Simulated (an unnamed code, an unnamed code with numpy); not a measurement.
## GaN (3C polytype, cell built by hand): Seebeck coefficient, 300 K against p-type doping, fitted and tested on a withheld row

System: GaN (3C polytype, cell built by hand), 1 Ga and 1 N in the cell, space group F-43m. Cell as run: a = 3.181, b = 3.181, c = 3.181 Å, angles 60.0, 60.0, 60.0°, 2 atoms. From the study “GaN (3C polytype, cell built by hand): band edges, effective masses and transport”.

Method: DFT r2SCAN, scalar-relativistic, plane waves, PAW; PAW set soft_1 (unnamed code). Settings shared by all rows: cutoff 600 eV. The valence top is 3-fold degenerate, so holes have several branches whose masses depend on direction. Spin–orbit coupling, left out here, would split a branch off, which lowers the hole density of states and the p-type Seebeck coefficient. Semilocal functionals usually give gaps that are too small, and light masses that are too light along with them. Spin–orbit coupling is left out, which can shift and split bands of the heavier elements. The cell was built by hand with ideal stacking and relaxed free-standing, without a substrate.

Boltzmann transport in rigid bands with a constant relaxation time, without phonon drag. Mean of the diagonal.

Results; the value marked ? is withheld:

| p-type doping (cm⁻³) | Seebeck coefficient, 300 K (μV/K) |
| --- | --- |
| 1.000e17 | 841.5 |
| 1.000e18 | 643.1 |
| 3.000e18 | 548.6 |
| 1.000e19 | 445.2 |
| 3.000e19 | ? |
| 1.000e20 | 250.9 |
| 3.000e20 | 162.6 |
| 1.000e21 | 80.1 |

**Question.** What Seebeck coefficient, 300 K should the row at p-type doping = 3.000e19 cm⁻³ hold? Fit a suitable law to the other rows.

**Law.** For a non-degenerate semiconductor the Seebeck coefficient moves by (k/e) ln 10 = 198 μV/K for each decade of carriers, a straight line in log10 n. Only rows with |S| over 200 μV/K (a picked bound, near the onset of degeneracy) and past any maximum of |S| are used. In symbols, S = c0 + c1 log10 n, with Seebeck coefficient, 300 K in μV/K.

**Fit.** Least squares on 5 rows: the means are 18.4954 for log10 n and 545.86 for the value; the sums about the means are Sxx = 5.00042 and Sxy = -984.913. So c1 = Sxy/Sxx = -196.966 and c0 = 545.86 − c1 × 18.4954 = 4188.82.

| p-type doping (cm⁻³) | log10 n | computed | fit | computed − fit |
| --- | --- | --- | --- | --- |
| 1.000e17 | 17 | 841.5 | 840.40 | 1.10 |
| 1.000e18 | 18 | 643.1 | 643.43 | -0.33 |
| 3.000e18 | 18.477 | 548.6 | 549.48 | -0.88 |
| 1.000e19 | 19 | 445.2 | 446.47 | -1.27 |
| 1.000e20 | 20 | 250.9 | 249.50 | 1.40 |

The slope is -197 μV/K a decade, 99 % of the non-degenerate 198.

**Prediction.** At p-type doping = 3.000e19 cm⁻³, log10 n = 19.477, so the law predicts 352.51 μV/K. The computed value is 351.6 μV/K, 0.91 below the prediction (0.3 % of it). The row lies between fitted rows, so this is an interpolation. The miss is about equal to the rms residual of the fit, 1.06.

Wall times in the study that this comes from, which may hold more runs than are used here (unnamed code, r2SCAN, GaN, 2 atoms, cutoff 600 eV), all on 4 threads of Intel Xeon at 2.50GHz (Skylake/Cascade Lake), shared host:

| run | k-mesh | dense mesh | runs | wall time |
| --- | --- | --- | --- | --- |
| SCF | 8×8×8 | – | 1 | 2.8 s |
| cell relaxation | 10×10×10 | – | 2 | 6.2 to 15 s each |
| SCF, dense-mesh levels and bands, from a saved state | 10×10×10 | 18×18×18 | 1 | 7.8 s |
| SCF and states at listed k-points, from a saved state | 10×10×10 | – | 1 | 4.2 s |

Each time is that of one step. Some steps read the files of earlier runs, which need not all be listed here.

[Hosts, paths, dates, database ids (printed as entryN), source tags and the programs' standing remarks are cut or masked in the printed files.]
